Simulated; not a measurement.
## TaC/AlN/NbN: conductance against the thickness of the layer

How fast does the current through TaC/AlN/NbN fall with each added layer? The lower electrode is TaC rock salt(001), the upper one NbN rock salt(001); the barrier is AlN zinc blende(001) (Al and Al faces). In the first transport cell, after relaxation, the nearest pair of electrode and barrier is C–Al at 2.80 Å, at a slant, at the lower face and N–Al at 3.28 Å, at a slant, at the upper one. All share a net of side 3.168 Å, which strains the lower electrode by +0.0 %, the upper one by +1.4 % and the barrier by +1.8 %, against typed lattice constants near PBE's. The first steps treat the bulk electrodes alone.

Main program and level: unnamed code; PBE DFT, plane waves, PAW files, in the first sound run; inputs show where later runs differ.

## Step 1: Starting point

The structure is cubic, space group Fm-3m (No. 225). The conventional cell has a = 4.480 Å, b = 4.480 Å, c = 4.480 Å, α = 90.00°, β = 90.00°, γ = 90.00°. C has 6 Ta at 2.24 Å nearest. Nearest to Ta lie 6 C at 2.24 Å. Farther neighbours are not listed.

## Step 2: The strained electrode, electrode TaC rock salt(001)

The electrode is held to the junction's net and relaxed along the normal; its spacing is used for the ideal lead layers.

Contents of input.yaml:

```yaml
crystal:
  lattice:
    - [3.168, 0.0, 0.0]
    - [0.0, 3.168, 0.0]
    - [0.0, 0.0, 4.4798400041]
  atoms:
    - { symbol: C, position: [0.0, 0.0, 0.0] }
    - { symbol: Ta, position: [0.5, 0.5, 0.0] }
    - { symbol: C, position: [0.5, 0.5, 0.5] }
    - { symbol: Ta, position: [0.0, 0.0, 0.5] }
kpoints:
  mp_grid: { grid: [10, 10, 7] }
scf:
  occupations: { method: fermi_dirac, width: 0.1 }
  max_iter: 150
hamiltonian:
  xc: pbe
relax:
  f_tol: 0.01
  max_steps: 40
  cell: { fix: [a, b, angles] }
```

Launch:

```console
dft run input.yaml --threads 4 --pin off --max-ram 12288MiB --backend cpu --events-out ev --progress --plain --runs-dir out
```

Numbers of over 12 decimals in the logs are rounded to 6 here.

Log:

```text
Engine: dft, aarch64-unknown-linux-gnu
Pseudopotentials: kind: paw
Pseudopotential: C, paw, valence charge 4, recommended cutoff 420 eV (normal), C.paw
Pseudopotential: Ta, paw, valence charge 13, recommended cutoff 420 eV (normal), Ta.paw
Functional definition: PBE
  parameter kappa = 0.804
  parameter beta = 0.066725
  exchange = pbe_x(kappa = kappa, mu = beta*pi^2/3)
  correlation = pbe_c(beta = beta)
Crystal: 4 atoms, lattice volume = 44.961 Å³
Basis set: ecut = 420 eV, 903 PW (Γ), exchange–correlation on 48×48×60 points (8 copies of the dense FFT grid, shifted against one another)
Bands: 21, of which v1, the nominal top of the filled ones, is band 17 counted from 1 (16 counted from 0)
Symmetry: 32 space group operations
Space group: I4/mmm (ITA 139), of the structure as read, at distance tolerance 3.6e-5 Å
k-points: 84 of 700
Non-local potential: C, projectors of the file, l = 0: 2, l = 1: 2, l = 2: 1
Non-local potential: Ta, projectors of the file, l = 0: 3, l = 1: 2, l = 2: 2, l = 3: 1
PAW form: soft (Blöchl's): semilocal exchange-correlation on the pseudo side does not see the compensation charge
PAW one-centre angular grid: C, 110 points (default); XC on 64 Gauss nodes
PAW one-centre angular grid: Ta, 590 points (default); XC on 64 Gauss nodes
Initial density: superposition of atomic densities (neutral atoms: chi_scale 0, normalization atom), corrected by the library's trained network
Initial wavefunctions: pseudopotential atomic-orbital guess
Functional: x = pbe(κ = 0.804, μ = 0.219515), c = pbe(β = 0.066725)
SCF iter   1: F=—  HF=-20368.803273 eV  |F-HF|=—  |Δ(HF+E_count)|=         —  Δρ=2.06e-3  dr2=1.63e-3  ethr=1.77e-3  ⟨swp⟩=5.3  Hψ=17189  notcnv=0  defer=24
automatic band count: the SCF goes on with 25 bands, as 21 were too few: the levels above may hold too much charge
preconditioner: auto → Kerker (q_TF=auto, 2.604 Å⁻¹)  [metal: Δε(μ)=0.120 eV  Ē_g=9.745 eV  σ=0.100 eV  W_gap=0.28  n_scr=14 (ndim 8)  ℏωp=23.5 eV  f_vac=0.000  D(μ)=0.95/eV (n_scr^D=2)]
SCF iter   2: F=—  HF=-20368.802848 eV  |F-HF|=—  |Δ(HF+E_count)|=   4.25e-4  Δρ=1.05e-3  dr2=2.55e-4  ethr=4.81e-6  ⟨swp⟩=2.1  Hψ=3748  notcnv=0  defer=22
SCF iter   3: F=—  HF=-20368.803004 eV  |F-HF|=—  |Δ(HF+E_count)|=   1.56e-4  Δρ=3.36e-4  dr2=2.28e-5  ethr=7.50e-7  ⟨swp⟩=2.1  Hψ=2609  notcnv=0  defer=22
SCF iter   4: F=—  HF=-20368.803031 eV  |F-HF|=—  |Δ(HF+E_count)|=   2.70e-5  Δρ=5.97e-5  dr2=1.44e-6  ethr=6.71e-8  ⟨swp⟩=2.2  Hψ=2688  notcnv=0  defer=22
iter 5 did not close the SCF: its close was put off for the readings that it lacked (scf_convergence_deferred on its scf_iter line)
SCF iter   5: F=-20368.803031 eV  HF=-20368.803031 eV  |F-HF|=6.16e-9  |Δ(HF+E_count)|=   1.42e-7  Δρ=1.42e-5  dr2=4.66e-8  ethr=4.25e-9  ⟨swp⟩=2.0  Hψ=2740  notcnv=0  defer=22
SCF iter   6: F=-20368.803031 eV  HF=-20368.803031 eV  |F-HF|=6.18e-10  |Δ(HF+E_count)|=   1.45e-8  Δρ=2.75e-6  dr2=2.03e-9  ethr=1.37e-10  ⟨swp⟩=2.3  Hψ=6215  notcnv=0
SCF 1 converged in 6 iterations: F = -20368.803031 eV  dr2 = 2.03e-9
  greatest PAW one-centre occupation: 0.999 electrons in one spin orbital (limit 2), on the Ta atom at site 3 (counted from 0), in its partial waves of l = 0
relax step   1: F+E_penalty+E_count = -20368.80303087 eV  Δ(F+E_penalty+E_count) = +0.000e0 eV  max|allowed force component| = 9.081e-30 eV/Å  Δτ_max = 0.0000 Å  P = -0.975 GPa  Ω = 44.961 Å³  fix = [a, b, alpha, beta, gamma]  reactions: a -1.336, b -1.336 GPa  (6 SCF iters, dr2 threshold 1.00e-7 eV, accepted)
Crystal: 4 atoms, lattice volume = 44.941 Å³
Bands: 25, of which v1, the nominal top of the filled ones, is band 17 counted from 1 (16 counted from 0)
Initial density: handed on by an earlier stage of this run
Initial wavefunctions: those handed on with the density
iter 1 solved again at ethr=1.82e-8 eV; its pass at ethr=3.10e-3 eV (dr2=6.18e-6 eV) is discarded
SCF iter   1: F=—  HF=-20368.803064 eV  |F-HF|=—  |Δ(HF+E_count)|=         —  Δρ=1.26e-4  dr2=6.91e-6  ethr=1.82e-8  ⟨swp⟩=2.0  Hψ=10344  notcnv=0
preconditioner: auto → Kerker (q_TF=auto, 2.604 Å⁻¹)  [metal: Δε(μ)=0.120 eV  Ē_g=9.741 eV  σ=0.100 eV  W_gap=0.28  n_scr=14 (ndim 8)  ℏωp=23.5 eV  f_vac=0.000  D(μ)=0.95/eV (n_scr^D=2)]
SCF iter   2: F=—  HF=-20368.803078 eV  |F-HF|=—  |Δ(HF+E_count)|=   1.37e-5  Δρ=5.79e-5  dr2=1.31e-6  ethr=1.82e-8  ⟨swp⟩=2.0  Hψ=2664  notcnv=0
SCF iter   3: F=-20368.803077 eV  HF=-20368.803077 eV  |F-HF|=7.40e-8  |Δ(HF+E_count)|=   4.99e-7  Δρ=1.69e-5  dr2=1.31e-7  ethr=4.64e-10  ⟨swp⟩=3.0  Hψ=7361  notcnv=0
SCF 2 converged in 3 iterations: F = -20368.803077 eV  dr2 = 1.31e-7
relax step   2: F+E_penalty+E_count = -20368.80307706 eV  Δ(F+E_penalty+E_count) = -4.619e-5 eV  max|allowed force component| = 2.736e-30 eV/Å  Δτ_max = 0.0000 Å  P = -0.835 GPa  Ω = 44.941 Å³  energy of the carried Pulay correction = +3.563e-5 eV  fix = [a, b, alpha, beta, gamma]  reactions: a -1.289, b -1.289 GPa  (3 SCF iters, dr2 threshold 1.58e-7 eV, accepted)
Crystal: 4 atoms, lattice volume = 44.946 Å³
iter 1 solved again at ethr=4.50e-10 eV; its pass at ethr=3.10e-3 eV (dr2=1.53e-7 eV) is discarded
SCF iter   1: F=—  HF=-20368.803055 eV  |F-HF|=—  |Δ(HF+E_count)|=         —  Δρ=1.92e-5  dr2=1.48e-7  ethr=4.50e-10  ⟨swp⟩=2.1  Hψ=10263  notcnv=0
preconditioner: auto → Kerker (q_TF=auto, 2.604 Å⁻¹)  [metal: Δε(μ)=0.120 eV  Ē_g=9.740 eV  σ=0.100 eV  W_gap=0.28  n_scr=14 (ndim 8)  ℏωp=23.5 eV  f_vac=0.000  D(μ)=0.95/eV (n_scr^D=2)]
SCF iter   2: F=-20368.803070 eV  HF=-20368.803070 eV  |F-HF|=2.26e-9  |Δ(HF+E_count)|=   1.52e-5  Δρ=5.95e-6  dr2=7.37e-9  ethr=3.77e-11  ⟨swp⟩=3.7  Hψ=8309  notcnv=0
SCF 3 converged in 2 iterations: F = -20368.803070 eV  dr2 = 7.37e-9
relax step   3: F+E_penalty+E_count = -20368.80307025 eV  Δ(F+E_penalty+E_count) = +6.811e-6 eV  max|allowed force component| = 1.479e-30 eV/Å  Δτ_max = 0.0000 Å  P = -0.866 GPa  Ω = 44.946 Å³  energy of the carried Pulay correction = +2.772e-5 eV  fix = [a, b, alpha, beta, gamma]  reactions: a -1.301, b -1.301 GPa  (2 SCF iters, dr2 threshold 1.28e-8 eV, accepted)
Initial wavefunctions: pseudopotential atomic-orbital guess (no wavefunctions were taken with the density)
iter 1 solved again at ethr=3.79e-8 eV; its pass at ethr=3.10e-3 eV (dr2=1.29e-5 eV) is discarded
SCF iter   1: F=—  HF=-20368.803040 eV  |F-HF|=—  |Δ(HF+E_count)|=         —  Δρ=7.14e-6  dr2=1.02e-8  ethr=3.79e-8  ⟨swp⟩=3.1  Hψ=14828  notcnv=0
SCF iter   2: F=—  HF=-20368.803053 eV  |F-HF|=—  |Δ(HF+E_count)|=   1.37e-5  Δρ=4.14e-6  dr2=1.99e-9  ethr=3.00e-11  ⟨swp⟩=3.0  Hψ=4304  notcnv=0
SCF iter   3: F=—  HF=-20368.803053 eV  |F-HF|=—  |Δ(HF+E_count)|=   1.06e-9  Δρ=2.11e-6  dr2=5.74e-10  ethr=5.85e-12  ⟨swp⟩=1.0  Hψ=2100  notcnv=0
SCF iter   4: F=-20368.803053 eV  HF=-20368.803053 eV  |F-HF|=3.64e-12  |Δ(HF+E_count)|=  3.49e-10  Δρ=2.14e-7  dr2=9.24e-12  ethr=1.00e-12  ⟨swp⟩=3.0  Hψ=8595  notcnv=0
SCF 4 converged in 4 iterations: F = -20368.803053 eV  dr2 = 9.24e-12
relax step   4: F+E_penalty+E_count = -20368.80305331 eV  Δ(F+E_penalty+E_count) = +1.694e-5 eV  max|allowed force component| = 1.128e-30 eV/Å  Δτ_max = 0.0000 Å  P = -0.867 GPa  Ω = 44.946 Å³  fix = [a, b, alpha, beta, gamma]  reactions: a -1.301, b -1.301 GPa  stress off target by 2.65e-3 GPa on what of the cell is left free  SCF on the basis re-selected at this cell (its energy is not comparable with the rows above)  (4 SCF iters)
basis re-selected at this cell: Δ(F+E_penalty+E_count) = +1.694e-5 eV, ΔP = -0.001 GPa vs the last step (what re-selecting the basis moved, of the pressure what is left beyond the Pulay correction that the steps carried, after the strain that the cell walked since its last selection, with what the two solves' SCF thresholds leave and, on support functions, any second-order correction that the steps lacked; it is no m [...]
SCF converged after 4 iterations
Free energy (F): -20368.803053 eV
Harris-Foulkes:  -20368.803053 eV  (|F-HF|=3.64e-12)
Internal energy: -20368.769699 eV  (E = F + TS)
E sigma→0 (E₀):  -20368.786376 eV
Entropy (-TS):   -0.033354 eV (-8.339 meV/atom)
Fermi energy:    19.618643 eV
--- Per-component energies (eV) ---
  E_band       = -139.927414
  E_kinetic    = 911.979199
  E_local      = -1125.312301  (includes V_loc(G=0)·N_el)
  E_nonlocal   = 81.495840
  E_hartree    = 381.142275
  E_xc         = -535.651209
  E_vxc        = -530.762766  (∫ρ·V_xc dr)
  E_paw        = -16991.584938  (= ΣΔE_a)
  E_vpaw       = -239.612271  (= ΣTr[D̂ρ^β])
  E_aug_tail   = 0.000371  (compensation charges beyond the density's cutoff)
  E_ewald      = -3090.838937
  E_smearing   = -0.033354  (= −TS)
  E_closure    = 0.000000  (closes the sum)
  Σ components = -20368.803053   (vs F -20368.803053, Δ=0.00e0)
--- Forces (eV/Å), atoms counted from 1 ---
  atom   1  C      0.00000000    -0.00000000     0.00000000
  atom   2  Ta     0.00000000     0.00000000     0.00000000
  atom   3  C      0.00000000    -0.00000000     0.00000000
  atom   4  Ta     0.00000000     0.00000000     0.00000000
  max |Σ_I F_I| component: 2.37e-30 eV/Å
--- Stress (GPa, compression-positive) ---
       -1.301257       0.000000       0.000000
        0.000000      -1.301257       0.000000
        0.000000       0.000000       0.002649
  P = ⅓ Tr σ = -0.8666 GPa (-8.666 kbar)
--- Relaxed structure (3 steps of the walk, 3 accepted, 1 SCFs on fresh bases) ---
  F+E_penalty+E_count = -20368.80305331 eV   max|allowed force component| = 1.128e-30 eV/Å   (the final SCF, on the basis selected at the relaxed cell)
  cell:  # Å, volume = 44.9456 Å³
    - [3.168, 0, 0.0]
    - [0, 3.168, 0.0]
    - [0.0, 0.0, 4.478336]
  atoms:
    - { symbol: C, position: [0, 0, 0.0] }
    - { symbol: Ta, position: [0.5, 0.5, 0.0] }
    - { symbol: C, position: [0.5, 0.5, 0.5] }
    - { symbol: Ta, position: [0, 0, 0.5] }
```

Elapsed: 4.1 s, on 4 threads of Arm Neoverse V1, shared host; peak memory 0.39 GiB; 15 s of CPU time.

Little changed from the start: no atom moved by 0.005 Å and no cell edge by 0.1 %.

This step gave:

| Property | Result |
| --- | --- |
| free energy | -20368.8031 eV |
| Fermi energy | 19.62 eV |
| pressure | -0.8666 GPa |

## Step 3: The strained electrode, electrode NbN rock salt(001)

System of this step: NbN. The structure is tetragonal, space group I4/mmm (No. 139). Conventional cell: a = 3.168 Å, b = 3.168 Å, c = 4.378 Å, α = 90.00°, β = 90.00°, γ = 90.00°. Nearest to N lie 6 Nb at 2.19 to 2.24 Å. Nearest to Nb lie 6 N at 2.19 to 2.24 Å. Farther neighbours and most contacts between anions are not listed.

The electrode is held to the junction's net and relaxed along the normal; its spacing is used for the ideal lead layers.

input.yaml, the sections that differ from step 2:

```yaml
crystal:
  lattice:
    - [3.168, 0.0, 0.0]
    - [0.0, 3.168, 0.0]
    - [0.0, 0.0, 4.3778400041]
  atoms:
    - { symbol: "N", position: [0.0, 0.0, 0.0] }
    - { symbol: Nb, position: [0.5, 0.5, 0.0] }
    - { symbol: "N", position: [0.5, 0.5, 0.5] }
    - { symbol: Nb, position: [0.0, 0.0, 0.5] }
# kpoints, scf, hamiltonian, relax: as in step 2
```

Log:

```text
[...]
Crystal: 4 atoms, lattice volume = 43.937 Å³
Basis set: ecut = 420 eV, 855 PW (Γ), exchange–correlation on 48×48×60 points (8 copies of the dense FFT grid, shifted against one another)
Bands: 22, of which v1, the nominal top of the filled ones, is band 18 counted from 1 (17 counted from 0)
Symmetry: 32 space group operations
[...]
k-points: 84 of 700
[...]
SCF iter   1: F=—  HF=-9876.423744 eV  |F-HF|=—  |Δ(HF+E_count)|=         —  Δρ=2.14e-3  dr2=8.90e-4  ethr=1.77e-3  ⟨swp⟩=5.1  Hψ=17431  notcnv=0
[...]
SCF iter   6: F=-9876.423755 eV  HF=-9876.423755 eV  |F-HF|=5.57e-10  |Δ(HF+E_count)|=   1.94e-8  Δρ=2.19e-6  dr2=1.11e-9  ethr=9.06e-11  ⟨swp⟩=2.0  Hψ=6507  notcnv=0
SCF 1 converged in 6 iterations: F = -9876.423755 eV  dr2 = 1.11e-9
[...]
relax step   1: F+E_penalty+E_count = -9876.42375493 eV  Δ(F+E_penalty+E_count) = +0.000e0 eV  max|allowed force component| = 2.367e-30 eV/Å  Δτ_max = 0.0000 Å  P = -4.437 GPa  Ω = 43.937 Å³  fix = [a, b, alpha, beta, gamma]  reactions: a -8.818, b -8.818 GPa  (6 SCF iters, dr2 threshold 1.00e-7 eV, accepted)
Crystal: 4 atoms, lattice volume = 44.207 Å³
Bands: 26, of which v1, the nominal top of the filled ones, is band 18 counted from 1 (17 counted from 0)
[...]
SCF iter   6: F=-9876.426688 eV  HF=-9876.426688 eV  |F-HF|=2.18e-11  |Δ(HF+E_count)|=   1.06e-9  Δρ=5.76e-7  dr2=1.01e-10  ethr=6.83e-12  ⟨swp⟩=1.0  Hψ=5766  notcnv=0
SCF 2 converged in 6 iterations: F = -9876.426688 eV  dr2 = 1.01e-10
relax step   2: F+E_penalty+E_count = -9876.42668818 eV  Δ(F+E_penalty+E_count) = -2.933e-3 eV  max|allowed force component| = 4.819e-30 eV/Å  Δτ_max = 0.0000 Å  P = -6.368 GPa  Ω = 44.207 Å³  energy of the carried Pulay correction = -7.032e-4 eV  fix = [a, b, alpha, beta, gamma]  reactions: a -9.570, b -9.570 GPa  (6 SCF iters, dr2 threshold 4.00e-7 eV, accepted)
[...]
SCF iter   6: F=-9876.427415 eV  HF=-9876.427415 eV  |F-HF|=3.64e-12  |Δ(HF+E_count)|=  9.09e-12  Δρ=7.72e-8  dr2=1.13e-12  ethr=1.00e-12  ⟨swp⟩=2.3  Hψ=6265  notcnv=0
SCF 3 converged in 6 iterations: F = -9876.427415 eV  dr2 = 1.13e-12
relax step   3: F+E_penalty+E_count = -9876.42741487 eV  Δ(F+E_penalty+E_count) = -7.267e-4 eV  max|allowed force component| = 2.971e-30 eV/Å  Δτ_max = 0.0000 Å  P = -6.343 GPa  Ω = 44.207 Å³  fix = [a, b, alpha, beta, gamma]  reactions: a -9.554, b -9.554 GPa  stress off target by 7.83e-2 GPa on what of the cell is left free  SCF on the basis re-selected at this cell (its energy is not comparable with the rows above)  (6 SCF iters)
[...]
relax step   4: F+E_penalty+E_count = -9876.42740336 eV  Δ(F+E_penalty+E_count) = +1.151e-5 eV  max|allowed force component| = 4.585e-30 eV/Å  Δτ_max = 0.0000 Å  P = -6.377 GPa  Ω = 44.212 Å³  energy of the carried Pulay correction = -1.276e-5 eV  fix = [a, b, alpha, beta, gamma]  reactions: a -9.567, b -9.567 GPa  (6 SCF iters, dr2 threshold 1.53e-8 eV, accepted)
[...]
SCF iter   7: F=-9876.427410 eV  HF=-9876.427410 eV  |F-HF|=5.46e-12  |Δ(HF+E_count)|=  5.64e-11  Δρ=4.05e-7  dr2=3.21e-11  ethr=1.00e-12  ⟨swp⟩=2.9  Hψ=6633  notcnv=0
SCF 5 converged in 7 iterations: F = -9876.427410 eV  dr2 = 3.21e-11
relax step   5: F+E_penalty+E_count = -9876.42740965 eV  Δ(F+E_penalty+E_count) = -6.294e-6 eV  max|allowed force component| = 2.083e-30 eV/Å  Δτ_max = 0.0000 Å  P = -6.377 GPa  Ω = 44.212 Å³  fix = [a, b, alpha, beta, gamma]  reactions: a -9.567, b -9.567 GPa  stress off target by 3.31e-3 GPa on what of the cell is left free  SCF on the basis re-selected at this cell (its energy is not comparable with the rows above)  (7 SCF iters)
[...]
SCF converged after 7 iterations
Free energy (F): -9876.427410 eV
[...]
Internal energy: -9876.364774 eV  (E = F + TS)
E sigma→0 (E₀):  -9876.396092 eV
Entropy (-TS):   -0.062636 eV (-15.659 meV/atom)
Fermi energy:    19.635170 eV
[...]
--- Stress (GPa, compression-positive) ---
       -9.566725       0.000000       0.000000
       -0.000000      -9.566725       0.000000
        0.000000       0.000000       0.003305
  P = ⅓ Tr σ = -6.3767 GPa (-63.767 kbar)
--- Relaxed structure (3 steps of the walk, 3 accepted, 2 SCFs on fresh bases) ---
[...]
cell:  # Å, volume = 44.2119 Å³
    - [3.168, 0, 0.0]
    - [0, 3.168, 0.0]
    - [0.0, 0.0, 4.405234]
  atoms:
    - { symbol: N, position: [0, 0, 0.0] }
    - { symbol: Nb, position: [0.5, 0.5, 0.0] }
    - { symbol: N, position: [0.5, 0.5, 0.5] }
    - { symbol: Nb, position: [0, 0, 0.5] }
```

It took 6 s on 4 threads; peak memory 0.39 GiB.

The steps of the relaxation:

| step | energy less that of the first step (eV) | largest force component (eV/Å) | pressure (GPa) | volume (Å³) |
| --- | --- | --- | --- | --- |
| 1 | 0.0000 | 0.0000 | -4.44 | 43.94 |
| 2 | -0.0029 | 0.0000 | -6.37 | 44.21 |
| 3* | -0.0037 | 0.0000 | -6.34 | 44.21 |
| 4 | -0.0036 | 0.0000 | -6.38 | 44.21 |
| 5* | -0.0037 | 0.0000 | -6.38 | 44.21 |

Relaxation steps marked * repeat the geometry before them on a plane-wave basis chosen anew for their cell, so energy and pressure can jump there.

Forces are held to the 32 operations that the run works with; a distortion that breaks them can't arise in this run.

| conventional cell, symmetrised | before | after | change |
| --- | --- | --- | --- |
| a (Å) | 3.168 | 3.168 | +0.0 % |
| b (Å) | 3.168 | 3.168 | +0.0 % |
| c (Å) | 4.378 | 4.405 | +0.6 % |
| volume (Å³/atom) | 10.98 | 11.05 | +0.6 % |

Final coordinates:

```xyz
4
Lattice="3.1680 0.0000 0.0000 0.0000 3.1680 0.0000 0.0000 0.0000 4.4052" Properties=species:S:1:pos:R:3 pbc="T T T"
N     0.0000    0.0000    0.0000
Nb    1.5840    1.5840    0.0000
N     1.5840    1.5840    2.2026
Nb    0.0000    0.0000    2.2026
```

This step gave:

```yaml
free_energy: -9876.4274 eV
fermi_energy: 19.64 eV
pressure: -6.377 GPa
```

[end of part 1 of 7]

[Logs are printed without paths, hosts, clocks, repeated set-up lines and the standing remarks that a program may print on its own settings, such as how far it seeks lower states.]

[Hosts, paths, dates, database ids (printed as entryN), source tags and the programs' standing remarks are cut or masked in the printed files.]
